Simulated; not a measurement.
# 3-layer 2H-MoTe2 (2H stacking) in a perpendicular field, part 2 of 4

Wanted: the out-of-plane response of the 3-layer 2H-MoTe2 (2H stacking). A positive field points along +c.

Plane-wave DFT, PBE-D4, built-in PAW (the session's first sound run).

So far. Step 2 (Relaxation): The lattice constant a goes from 3.550 to 3.502 Å.

## 3. Single point, field 0

A sawtooth potential applies the field, turning back in the middle of the vacuum. With the dipole correction the typed value is the field outside the slab. The induced dipole is small, so the SCF threshold is tight.

The cell differs from the one that the last finished run ended in (c 59.645 → 35.357 Å).

input.yaml reads:

```yaml
crystal:
  lattice:
    - [3.5016601552, 0.0, 0.0]
    - [-1.7508300776, 3.0325266498, 0.0]
    - [0.0, 0.0, 35.3574657333]
  atoms:
    - { symbol: Te, position: [0.3333333333, 0.6666666667, 0.2545431301] }
    - { symbol: Mo, position: [0.0, 0.0, 0.3058533537] }
    - { symbol: Te, position: [0.3333333333, 0.6666666667, 0.3572351766] }
    - { symbol: Te, position: [0.0, 0.0, 0.4486561213] }
    - { symbol: Mo, position: [0.3333333333, 0.6666666667, 0.5] }
    - { symbol: Te, position: [0.0, 0.0, 0.5513438787] }
    - { symbol: Te, position: [0.3333333333, 0.6666666667, 0.6427648234] }
    - { symbol: Mo, position: [0.0, 0.0, 0.6941466463] }
    - { symbol: Te, position: [0.3333333333, 0.6666666667, 0.7454568699] }
kpoints:
  mp_grid: { grid: [18, 18, 1] }
  band_path:
    path: [[0, 0, 0], [0.5, 0, 0], [0.33333333, 0.33333333, 0], [0, 0, 0]]
    npoints: 16
hamiltonian:
  xc: pbe
  dispersion: d4
scf:
  occupations: { method: fermi_dirac, width: 0.02585 }
  convergence: { dr2_threshold: 1.0e-10 }
efield:
  axis: 3
  dipole_correction: true
  ramp_position: 0.97
  ramp_width: 0.06
  amplitude: 0
output:
  dos: { projected: true, e_range: [-6, 5] }
  bader: true
  write_potential: true
  write_density: true
  volumetric_format: npy
  elf: true
```

On the command line:

```bash
$ dft run input.yaml --threads 8 --pin off --max-ram 12288MiB --backend cpu --events-out ev --progress --plain --runs-dir out
```

Numbers of over 12 decimals in the logs are rounded to 6 here.

The log of the run:

```text
[...]
Crystal: 9 atoms, lattice volume = 375.457 Å³
Basis set: ecut = 420 eV, 7325 PW (Γ)
Bands: 83, of which v1, the nominal top of the filled ones, is band 69 counted from 1 (68 counted from 0)
Symmetry: 6 space group operations
k-points: 37 of 324 (time reversal used)
[...]
SCF iter   1: F=—  HF=-56754.790066 eV  |F-HF|=—  |Δ(HF+E_count)|=         —  Δρ=3.54e-3  dr2=1.20e-1  ethr=1.77e-3  p=-0.000 e·Å  D=-1.19e-14 V/Å  ΔV_dip=0.00 eV  dr2_dipole=5.91e-8  V_vac-E_F(+/−)=4.23/4.23 eV  ⟨swp⟩=8.9  Hψ=12784  notcnv=0  defer=9
efield: sawtooth ramp at fractional position 0.9700 (set: `efield.ramp_position`, or a place that a band, a saddle search or an elastic batch's reference lends), width 0.0600; the density the first Hamiltonian is built on has a dipole p = -0.000 e·Å; the dipole correction subtracts the counter field D = -1.19e-14 V/Å, which shifts the + side's vacuum level by +0.00 eV against the − side's; the planar-averaged density in the ramp window peaks in size at 4.0e-5 e/Å³
[...]
SCF iter   2: F=—  HF=-56754.795562 eV  |F-HF|=—  |Δ(HF+E_count)|=   5.50e-3  Δρ=2.16e-3  dr2=5.68e-2  ethr=8.71e-5  p=0.000 e·Å  D=2.36e-5 V/Å  ΔV_dip=-0.00 eV  dr2_dipole=1.64e-7  V_vac-E_F(+/−)=4.47/4.47 eV  ⟨swp⟩=3.0  Hψ=4921  notcnv=0  defer=219
[...]
SCF iter  14: F=-56754.798630 eV  HF=-56754.798630 eV  |F-HF|=1.46e-10  |Δ(HF+E_count)|=  8.00e-11  Δρ=7.07e-8  dr2=8.57e-11  ethr=1.00e-12  p=0.000 e·Å  D=1.32e-7 V/Å  ΔV_dip=-0.00 eV  dr2_dipole=4.37e-12  V_vac-E_F(+/−)=4.29/4.29 eV  ⟨swp⟩=11.0  Hψ=11199  notcnv=0
SCF 1 converged in 14 iterations: F = -56754.798630 eV  dr2 = 8.57e-11
[...]
NSCF: frozen V_eff on 49 k-points
efield: sawtooth ramp at fractional position 0.9700 (kept from the solve that this one continues, or follows in the run), width 0.0600; the density the first Hamiltonian is built on has a dipole p = 0.000 e·Å; the dipole correction subtracts the counter field D = 1.32e-7 V/Å, which shifts the + side's vacuum level by -0.00 eV against the − side's; the planar-averaged density in the ramp window peaks in size at 7.9e-6 e/Å³
WARN: The output density's exchange-correlation potential varies sharply where the density is thin. Do not read a vacuum level from v_tot or v_xc, or from such a field of the output density. On a cell that repeats whose density bears no net charge and no dipole along the vacuum's axis use v_es (v_loc + v_h of the components); under efield.dipole_correction with no amplitude use v_es + v_field, which holds any externa [...]
SCF converged after 14 iterations
Free energy (F): -56754.798630 eV
[...]
Internal energy: -56754.798630 eV  (E = F + TS)
E sigma→0 (E₀):  -56754.798630 eV
Entropy (-TS):   -0.000000 eV (-0.000 meV/atom)
Fermi energy:    5.979977 eV
Dipole field:    D = -0.000002 V/Å  (p = -0.000004 e·Å, saw-weighted, corrected)
Work function:   Φ+ = 4.2919 eV   Φ− = 4.2918 eV
Levels:          The Fermi level and band energies are counted from a zero that moves with the ramp; work functions are not
[...]
--- Band table (eV; the first three rows and the last of 37) ---
  k-point 0: bands = [... 65 lower, 4.6263, 4.6705, 5.5417, 5.6186, 8.5201, 8.5201, 8.5779, 8.5779, ... 10 higher]
  k-point 1: bands = [... 65 lower, 4.6968, 4.7275, 5.5653, 5.5853, 8.3263, 8.3795, 8.4664, 8.5258, ... 10 higher]
  k-point 2: bands = [... 65 lower, 4.7579, 4.7703, 5.4527, 5.5286, 7.9847, 7.9859, 8.0322, 8.0353, ... 10 higher]
  k-point 36: bands = [... 65 lower, 3.7157, 5.2996, 5.4059, 5.5162, 6.6273, 6.6294, 6.6352, 6.7971, ... 10 higher]
--- Bader charges: 9 sites ---
  site symbol  charge [e]  shift [e]
     0     Te     -0.2970     0.0003
     1     Mo      0.5905     0.0006
     2     Te     -0.2939     0.0003
     3     Te     -0.2918     0.0003
     4     Mo      0.5842     0.0006
     5     Te     -0.2918     0.0003
     6     Te     -0.2939     0.0003
     7     Mo      0.5905     0.0006
     8     Te     -0.2970     0.0003
  estimated error of the sums over rays = 5.5e-4 e
```

Elapsed: 50 s, on 8 threads of Arm Neoverse V1, shared host; peak memory 2.4 GiB.

Numbers from this step:

```
dipole along the normal            : -3.99e-6 e·Å
gap along the path                 : 0.7408 eV
smallest direct gap along the path : 1.111 eV
ionisation energy, upper face      : 4.653 eV
electron affinity, upper face      : 3.913 eV
gap, the smaller of path and mesh  : 0.7408 eV
```

Running mean over a fixed 2.5 Å (it still follows the layers) of the planar mean; the ramp of the sawtooth is left out. Electron's electrostatic potential energy less the Fermi level against z:

```tsv
z (Å)	electron's electrostatic potential energy less the Fermi level (eV)
4	4.29
5	4.29
6	4.22
7	3.09
8	0.583
9	-2.90
10	-7.41
11	-8.80
12	-5.93
13	-1.61
14	-0.258
15	-0.180
16	-3.56
17	-7.87
18	-8.66
19	-5.32
20	-1.17
21	-0.399
22	-0.494
23	-4.22
24	-8.24
25	-8.42
26	-4.64
27	-0.540
28	1.97
29	4.09
30	4.28
31	4.29
```

The density of states has structure finer than the step of the table below, so its rows give means over 0.25 eV, whole bins alone (the curve runs from -6 to 2.35 eV). Peaks (eV: height): -3.900: 22.0, -3.630: 34.6, -2.310: 16.1, -1.780: 15.6, 0.970: 19.9, 1.250: 18.3, 1.310: 19.9.

Density of states against energy, zero at the Fermi level of the run, which the smearing sets inside the gap; means over each step:

```tsv
energy (eV)	density of states (states/eV a cell)
-5.75	3.54
-5.50	5.24
-5.25	10.7
-5.00	8.35
-4.75	4.21
-4.50	3.90
-4.25	5.34
-4.00	9.02
-3.75	9.57
-3.50	7.69
-3.25	7.13
-3.00	8.42
-2.75	7.59
-2.50	6.26
-2.25	11.8
-2.00	11.2
-1.75	11.0
-1.50	9.88
-1.25	6.95
-1.00	9.82
-0.75	7.96
-0.50	1.90
-0.25	0.0311
0.00	0
0.25	0.0111
0.50	1.67
0.75	7.34
1.00	10.9
1.25	14.7
1.50	9.13
1.75	8.74
2.00	8.24
```

Projected DOS per atom over height of the atomic layer and energy from the Fermi level. Layers: Te Mo Te Te Mo Te Te Mo Te from below.

Values in states/eV, 22 rows by 9 columns, each cell a mean:
```
0.45 0.76 0.58 0.60 0.90 0.60 0.58 0.76 0.45
0.64 1.45 0.75 0.69 1.45 0.69 0.75 1.45 0.64
0.81 2.63 0.58 0.60 2.36 0.60 0.58 2.63 0.81
0.56 2.70 0.45 0.48 2.60 0.48 0.45 2.70 0.56
0.19 1.05 0.23 0.23 1.24 0.23 0.23 1.05 0.19
0.01 0.05 0.02 0.02 0.09 0.02 0.02 0.05 0.01
0.00 0.00 0.00 0.00 0.00 0.00 0.00 0.00 0.00
0.06 0.36 0.18 0.21 0.41 0.21 0.18 0.36 0.06
0.58 1.74 0.71 0.68 1.82 0.68 0.71 1.74 0.58
0.65 1.50 0.39 0.38 1.16 0.38 0.39 1.50 0.65
0.89 1.68 0.87 0.86 1.79 0.86 0.87 1.68 0.89
1.12 1.59 1.05 1.05 1.63 1.05 1.05 1.59 1.12
0.79 1.17 0.86 0.86 1.31 0.86 0.86 1.17 0.79
0.65 1.21 0.67 0.64 1.25 0.64 0.67 1.21 0.65
0.80 0.98 0.75 0.78 0.98 0.78 0.75 0.98 0.80
1.10 0.93 0.80 0.90 0.91 0.90 0.80 0.93 1.10
0.97 0.84 0.95 0.80 0.67 0.80 0.95 0.84 0.97
0.55 0.43 0.54 0.63 0.53 0.63 0.54 0.43 0.55
0.56 0.41 0.41 0.52 0.43 0.52 0.41 0.41 0.56
1.17 0.90 1.16 0.96 0.69 0.96 1.16 0.90 1.17
0.59 0.54 0.92 0.98 0.65 0.98 0.92 0.54 0.59
0.32 0.25 0.46 0.45 0.28 0.45 0.46 0.25 0.32
```
Columns: height of the atomic layer (Å) from 9 to 26.4 (not evenly spaced); rows upwards: energy from the Fermi level (eV) from -5.96 to 2.32.

The electronic bands at the labelled points (eV, zero at the Fermi level of the run, which the smearing sets inside the gap):

```tsv
point	band 66	band 67	band 68	band 69	band 70	band 71	band 72	band 73
Γ	-1.35	-1.31	-0.44	-0.36	2.54	2.54	2.60	2.60
halfway	-1.47	-1.43	-1.30	-1.26	0.86	1.03	1.25	1.51
M	-1.34	-0.93	-0.78	-0.65	0.93	0.96	0.98	1.13
halfway	-2.09	-0.87	-0.74	-0.65	0.86	0.93	0.98	1.38
K	-2.26	-0.68	-0.57	-0.46	0.65	0.65	0.66	0.82
halfway	-1.33	-1.17	-1.09	-1.04	0.48	0.72	1.03	1.26
Γ	-1.35	-1.31	-0.44	-0.36	2.54	2.54	2.60	2.60
```

Valence density in the ca plane at fractional y = 0.667, with atoms of Te and Mo within 0.2 Å of it. It is the smooth field of the valence electrons, not physical close to the nuclei.

Values in units of 1e0 e/Å³, 5 rows by 16 columns, each cell a mean:
```
0.0 0.0 0.0 0.0 0.0 0.0 0.1 0.2 0.3 0.4 0.2 0.1 0.1 0.3 0.4 0.2
0.0 0.0 0.0 0.0 0.0 0.0 0.2 0.4 0.3 0.3 0.4 0.3 0.1 0.2 0.4 0.4
0.0 0.0 0.0 0.0 0.0 0.1 1.4 5.3 0.4 0.3 3.8 3.0 0.1 0.1 0.2 2.7
0.0 0.0 0.0 0.0 0.0 0.1 2.2 9.1 0.5 0.3 6.4 5.1 0.2 0.1 0.2 3.8
0.0 0.0 0.0 0.0 0.0 0.0 0.4 1.0 0.3 0.3 0.8 0.7 0.1 0.2 0.3 0.8
```
Columns run along c (16.0 Å, from fractional 0.05 to 0.51 of the cell), rows up along a (3.5 Å). Atoms in or near the plane, at fractional coordinates: Te at (0.25, 0.33), Te at (0.36, 0.33), Mo at (0.50, 0.33).

ELF in the ca plane at fractional y = 0.667, with atoms of Te and Mo within 0.2 Å of it. It is the smooth field of the valence electrons, not physical close to the nuclei.

Ten even steps from '0' (0.00) to '9' (0.84), each cell a mean:
```
00000000000000001234442222224443211477656643
00000000000000000112332123113322101477656653
00000000000000124566664222246665421367666532
00000000000002478875566422466556761135565334
00000000000024799852135532554114783012343378
00000000000125899730014532442002685100122485
00000000000025899740024532452003684001232487
00000000000013689864356532465446772113454357
00000000000001246776666322356666731256666422
```
Columns run along c (16.0 Å, from fractional 0.05 to 0.51 of the cell), rows up along a (3.5 Å). Atoms in or near the plane, at fractional coordinates: Te at (0.25, 0.33), Te at (0.36, 0.33), Mo at (0.50, 0.33).

Electrostatic potential energy in the ca plane at fractional y = 0.667, with atoms of Te and Mo within 0.2 Å of it. With pseudopotentials it is smooth inside the atoms' cores, unlike the true potential.

Ten even steps from '0' (-16 eV) to '9' (20 eV), each cell a mean:
```
77777777777777777666665433456666667654224566
77777777777777777666665432456666677654113566
77777777777777776655555544455555666665334555
77777777777777776520014555542001466666555420
77777777777777776227831566522783156766665200
77777777777777765169970466516998156776665100
77777777777777765149960466514996156776665100
77777777777777776412303566530231366666665300
77777777777777776642245555554224566665445543
```
Columns run along c (16.0 Å, from fractional 0.05 to 0.51 of the cell; values clipped at the 3rd and 97th percentile), rows up along a (3.5 Å). Atoms in or near the plane, at fractional coordinates: Te at (0.25, 0.33), Te at (0.36, 0.33), Mo at (0.50, 0.33).

The gap is 0.74 eV, with the valence edge 4.65 eV and the conduction edge 3.91 eV under the upper vacuum level. Spin-orbit coupling, left out in this run, matters for the bands of elements this heavy.

## 4. Atoms held, field 0.1 V/Å

Changes to input.yaml since step 3:

```diff
@@ -31,6 +31,4 @@
   ramp_width: 0.06
-  amplitude: 0
+  amplitude: 0.1
 output:
-  dos: { projected: true, e_range: [-6, 5] }
-  bader: true
   write_potential: true
@@ -38,2 +36 @@
   volumetric_format: npy
-  elf: true
```

The log of the run:

```text
[...]
Crystal: 9 atoms, lattice volume = 375.457 Å³
Basis set: ecut = 420 eV, 7325 PW (Γ)
Bands: 83, of which v1, the nominal top of the filled ones, is band 69 counted from 1 (68 counted from 0)
Symmetry: 6 space group operations
k-points: 37 of 324 (time reversal used)
[...]
k-point 0: bands = [... 65 lower, 4.6710, 4.6788, 5.5324, 5.6280, 8.5047, 8.5047, 8.5763, 8.5763, ... 10 higher]
  k-point 1: bands = [... 65 lower, 4.6573, 4.7707, 5.5455, 5.6052, 8.3093, 8.3794, 8.4698, 8.5066, ... 10 higher]
  k-point 2: bands = [... 65 lower, 4.7020, 4.8261, 5.4436, 5.5377, 7.9351, 7.9947, 8.0117, 8.0740, ... 10 higher]
  k-point 36: bands = [... 65 lower, 3.7357, 5.2878, 5.4023, 5.5304, 6.5768, 6.6269, 6.6870, 6.7933, ... 10 higher]
[key lines of the parts left out:]
SCF converged after 18 iterations
Free energy (F): -56754.804194 eV
Fermi energy:    5.982713 eV
Dipole field:    D = 0.053642 V/Å  (p = 0.111303 e·Å, saw-weighted, corrected)
```

Run time: 45 s. Hardware: 8 threads; peak memory 2.2 GiB.

The dipole is 0.111 e·Å, and the gap 0.726 eV.

## 5. Single point, field -0.1 V/Å

Changes to input.yaml since step 4:

```diff
@@ -31,3 +31,3 @@
   ramp_width: 0.06
-  amplitude: 0.1
+  amplitude: -0.1
 output:
```

The log of the run:

```text
[...]
Crystal: 9 atoms, lattice volume = 375.457 Å³
Basis set: ecut = 420 eV, 7325 PW (Γ)
Bands: 83, of which v1, the nominal top of the filled ones, is band 69 counted from 1 (68 counted from 0)
Symmetry: 6 space group operations
k-points: 37 of 324 (time reversal used)
[...]
k-point 0: bands = [... 65 lower, 4.6710, 4.6788, 5.5324, 5.6280, 8.5047, 8.5047, 8.5763, 8.5763, ... 10 higher]
  k-point 1: bands = [... 65 lower, 4.6573, 4.7707, 5.5455, 5.6052, 8.3093, 8.3794, 8.4698, 8.5066, ... 10 higher]
  k-point 2: bands = [... 65 lower, 4.7020, 4.8261, 5.4436, 5.5377, 7.9351, 7.9947, 8.0117, 8.0740, ... 10 higher]
  k-point 36: bands = [... 65 lower, 3.7357, 5.2878, 5.4023, 5.5304, 6.5768, 6.6269, 6.6870, 6.7933, ... 10 higher]
[key lines of the parts left out:]
SCF converged after 18 iterations
Free energy (F): -56754.804194 eV
Fermi energy:    5.982713 eV
Dipole field:    D = -0.053643 V/Å  (p = -0.111304 e·Å, saw-weighted, corrected)
```

Run time: 45 s. Hardware: 8 threads; peak memory 2.2 GiB; 5.9 min of CPU time.

The dipole is -0.111 e·Å, and the gap 0.726 eV.

## 6. Atoms held, field 0.2 V/Å

Changes to input.yaml since step 5:

```diff
@@ -31,3 +31,3 @@
   ramp_width: 0.06
-  amplitude: -0.1
+  amplitude: 0.2
 output:
```

The log of the run:

```text
[...]
Crystal: 9 atoms, lattice volume = 375.457 Å³
Basis set: ecut = 420 eV, 7325 PW (Γ)
Bands: 83, of which v1, the nominal top of the filled ones, is band 69 counted from 1 (68 counted from 0)
Symmetry: 6 space group operations
k-points: 37 of 324 (time reversal used)
[...]
k-point 0: bands = [... 65 lower, 4.7241, 4.7241, 5.5120, 5.6489, 8.4681, 8.4681, 8.5715, 8.5715, ... 10 higher]
  k-point 1: bands = [... 65 lower, 4.6643, 4.8266, 5.5183, 5.6325, 8.2706, 8.3741, 8.4633, 8.4722, ... 10 higher]
  k-point 2: bands = [... 65 lower, 4.6421, 4.8872, 5.4234, 5.5578, 7.8746, 7.9511, 8.0187, 8.0919, ... 10 higher]
  k-point 36: bands = [... 65 lower, 3.7771, 5.2565, 5.3964, 5.5640, 6.5208, 6.6257, 6.7407, 6.7818, ... 10 higher]
[key lines of the parts left out:]
SCF converged after 18 iterations
Free energy (F): -56754.820891 eV
Fermi energy:    5.986452 eV
Dipole field:    D = 0.107300 V/Å  (p = 0.222638 e·Å, saw-weighted, corrected)
```

Elapsed: 46 s, on 8 threads; peak memory 2.2 GiB.

The dipole is 0.223 e·Å, and the gap 0.689 eV.

## 7. Atoms held, field -0.2 V/Å

Changes to input.yaml since step 6:

```diff
@@ -31,3 +31,3 @@
   ramp_width: 0.06
-  amplitude: 0.2
+  amplitude: -0.2
 output:
```

The log of the run:

```text
[...]
Crystal: 9 atoms, lattice volume = 375.457 Å³
Basis set: ecut = 420 eV, 7325 PW (Γ)
Bands: 83, of which v1, the nominal top of the filled ones, is band 69 counted from 1 (68 counted from 0)
Symmetry: 6 space group operations
k-points: 37 of 324 (time reversal used)
[...]
k-point 0: bands = [... 65 lower, 4.7241, 4.7241, 5.5120, 5.6489, 8.4681, 8.4681, 8.5715, 8.5715, ... 10 higher]
  k-point 1: bands = [... 65 lower, 4.6643, 4.8266, 5.5183, 5.6325, 8.2706, 8.3741, 8.4633, 8.4722, ... 10 higher]
  k-point 2: bands = [... 65 lower, 4.6421, 4.8872, 5.4234, 5.5578, 7.8746, 7.9511, 8.0187, 8.0919, ... 10 higher]
  k-point 36: bands = [... 65 lower, 3.7771, 5.2565, 5.3964, 5.5640, 6.5208, 6.6257, 6.7407, 6.7818, ... 10 higher]
[key lines of the parts left out:]
SCF converged after 18 iterations
Free energy (F): -56754.820891 eV
Fermi energy:    5.986453 eV
Dipole field:    D = -0.107299 V/Å  (p = -0.222636 e·Å, saw-weighted, corrected)
```

It took 46 s on 8 threads; peak memory 2.2 GiB.

The dipole is -0.223 e·Å, and the gap 0.689 eV.

## 8. Single point, field 0.35 V/Å

Changes to input.yaml since step 7:

```diff
@@ -31,4 +31,6 @@
   ramp_width: 0.06
-  amplitude: -0.2
+  amplitude: 0.35
 output:
+  dos: { projected: true, e_range: [-6, 5] }
+  bader: true
   write_potential: true
@@ -36 +38,2 @@
   volumetric_format: npy
+  elf: true
```

The log of the run:

```text
[...]
Crystal: 9 atoms, lattice volume = 375.457 Å³
Basis set: ecut = 420 eV, 7325 PW (Γ)
Bands: 83, of which v1, the nominal top of the filled ones, is band 69 counted from 1 (68 counted from 0)
Symmetry: 6 space group operations
k-points: 37 of 324 (time reversal used)
[...]
--- Bader charges: 9 sites ---
  site symbol  charge [e]  shift [e]
     0     Te     -0.3181     0.0003
     1     Mo      0.5903     0.0006
     2     Te     -0.2850     0.0003
     3     Te     -0.3005     0.0003
     4     Mo      0.5841     0.0006
     5     Te     -0.2829     0.0003
     6     Te     -0.3025     0.0003
     7     Mo      0.5904     0.0006
     8     Te     -0.2758     0.0003
  estimated error of the sums over rays = 5.9e-4 e
[key lines of the parts left out:]
SCF converged after 18 iterations
Free energy (F): -56754.866818 eV
Fermi energy:    5.986699 eV
Dipole field:    D = 0.187841 V/Å  (p = 0.389753 e·Å, saw-weighted, corrected)
```

Elapsed: 55 s, on 8 threads; peak memory 2.4 GiB; 7.1 min of CPU time.

The dipole is 0.390 e·Å, and the gap 0.610 eV.

## 9. Response, atoms held

This step: plane-wave DFT, PBE-D4, built-in PAW; response to a field along the normal, atoms held.

The dipoles give the slope, and the difference of two potentials shows where the field is screened.

This step gave:

```yaml
equivalent_conductor_thickness_p_eps_0ae: 18.97 Å
distance_between_the_outer_atoms: 17.36 Å
```

Dipole of the cell against applied field:

```tsv
applied field (V/Å)	dipole of the cell (e·Å)
-0.200	-0.223
-0.100	-0.111
0.000	-4.0e-6
0.100	0.111
0.200	0.223
0.350	0.390
```

Local field over the applied field, running mean. From the potentials at -0.1 and 0.1 V/Å; running mean over 2.5 Å. Local field over applied field against z:

```tsv
z (Å)	local field over applied field
5	0.990
6	0.933
7	0.709
8	0.369
9	0.100
10	0.0341
11	0.0273
12	0.0362
13	0.0993
14	0.167
15	0.143
16	0.0572
17	0.0262
18	0.0244
19	0.0394
20	0.113
21	0.169
22	0.132
23	0.0491
24	0.0290
25	0.0290
26	0.0603
27	0.254
28	0.590
29	0.878
30	0.979
31	0.997
```

Electrons, planar mean, per unit field. The induced electron density by z:

z (Å), induced electron density (e/Å³ per V/Å) and a bar from the least value:
```
        5    0.00005 ###############
        6    0.00034 #################
        7    0.00182 ########################
        8    0.00289 ##############################
        9    0.00069 ##################
       10   -0.00043 ############
       11    0.00024 ################
       12   -0.00008 ##############
       13   -0.00064 ###########
       14   -0.00070 ###########
       15    0.00101 ####################
       16    0.00035 #################
       17   -0.00026 #############
       18    0.00013 ###############
       19   -0.00013 ##############
       20   -0.00062 ###########
       21   -0.00032 #############
       22    0.00082 ###################
       23    0.00020 ################
       24   -0.00019 ##############
       25    0.00035 #################
       26   -0.00033 #############
       27   -0.00124 ########
       28   -0.00280 
       29   -0.00064 ###########
       30   -0.00010 ##############
       31   -0.00001 ###############
```

The smaller of the gaps on the path and on the k-mesh, counted as 0 under 0.03 eV. Gap against applied field:

```tsv
applied field (V/Å)	gap (eV)
-0.200	0.689
-0.100	0.726
0.000	0.741
0.100	0.726
0.200	0.689
0.350	0.610
```

By hand: between -0.1 and 0.1 V/Å the dipole changes by 0.2226 e·Å, a slope of 1.113 e·Å²/V. A perfect conductor of thickness t has p = ε₀AEt, so t = 180.95 × 1.113 / 10.619 = 18.97 Å (e/ε₀ = 180.95 V·Å, A in Å²).

The induced dipole is that of a conductor 18.97 Å thick.

[end of part 2 of 4]

[Logs are printed without paths, hosts, clocks, repeated set-up lines and the standing remarks that a program may print on its own settings, such as how far it seeks lower states.]

[Hosts, paths, dates, database ids (printed as entryN), source tags and the programs' standing remarks are cut or masked in the printed files.]

[Maps of the electrostatic potential energy from the program leave out the sawtooth potential of an applied field or a dipole correction, so their vacuum need not be flat; planar profiles and work functions include it.]

[The density of states shown here was stored with 400 of the rows of the run's finer table, so its peaks can read low, often by over a quarter, or be missed, and its means over a window can be off by a tenth or more.]
